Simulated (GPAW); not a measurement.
# Ta2N(OH)2 MXene monolayer: dipole along the normal against field, fitted and tested on a withheld row

System: Ta2N(OH)2 MXene monolayer, 2 H, 2 O, 2 Ta and 1 N in the cell. Cell as run: a = 3.213, b = 3.213, c = 22.720 Å, angles 90.0, 90.0, 120.0°, 7 atoms. From the study “Ta2N(OH)2 MXene monolayer in an electric field”.

Method: GPAW, PAW setups; layer in a repeated cell with vacuum, relaxation of atoms and in-plane cell; induced dipole against applied field (GPAW 26.7.0). Settings shared by all rows: cutoff 500 eV. The cell holds an odd number of electrons, so without spin polarisation it must come out metallic and without a moment, whatever its true state. The layer's cell and atoms come from the relaxation; spin-orbit coupling and temperature are left out.

Computed values, one withheld:

```csv
field (V/Å),dipole along the normal (e·Å)
-0.2,-0.1132
-0.1,-0.0565
-0.05,-0.0283
0,-0.0008
0.05,0.0283
0.1,0.0565
0.2,0.1132
0.3,?
```

Q: What dipole along the normal should the row at field = 0.3 V/Å hold? Fit a suitable law to the other rows.

**Law.** In a weak field the induced dipole is proportional to the field, so the points should lie on a straight line whose intercept is the permanent dipole. In symbols, p = c0 + c1 F, with dipole along the normal in e·Å.

**Fit.** Least squares on 7 rows: the means are -3.9651e-18 for F and -1.1429e-4 for the value; the sums about the means are Sxx = 0.105 and Sxy = 0.05941. So c1 = Sxy/Sxx = 0.56581 and c0 = -1.1429e-4 − c1 × (-3.9651e-18) = -1.1429e-4.

```csv
field (V/Å),computed,fit,computed − fit
-0.2,-0.1132,-0.11328,0.00008
-0.1,-0.0565,-0.05670,0.00020
-0.05,-0.0283,-0.02840,0.00010
0,-0.0008,-0.00011,-0.00069
0.05,0.0283,0.02818,0.00012
0.1,0.0565,0.05647,0.00003
0.2,0.1132,0.11305,0.00015
```

The slope, 0.566 e Å²/V, is the response of the cell; times 14.40 eV Å it is a polarisability volume α of 8.15 Å³. Over the cell's area of 8.94 Å², 4πα/A = 11.5 Å, which in a slab model is d (1 − 1/ε).

**Prediction.** At field = 0.3 V/Å the law predicts 0.16963 e·Å. The computed value is 0.1703 e·Å, 0.00067 above the prediction (0.4 % of it). The row lies beyond the fitted rows, so this is an extrapolation. The miss is 2.4 times the rms residual of the fit, 0.00028.

Wall times in the study that this comes from, which may hold more runs than are used here (GPAW, whole script, PBE, Ta2H2NO2, 7 atoms, k-mesh 12×12, cutoff 500 eV): 8 runs, 60 s to 3.6 min each, on 1 thread of AMD EPYC 9B14 (Zen 4), shared host.

[Logs are printed without paths, hosts, clocks, repeated set-up lines and the standing remarks that a program may print on its own settings, such as how far it seeks lower states.]

[Hosts, paths, dates, database ids (printed as entryN), source tags and the programs' standing remarks are cut or masked in the printed files.]
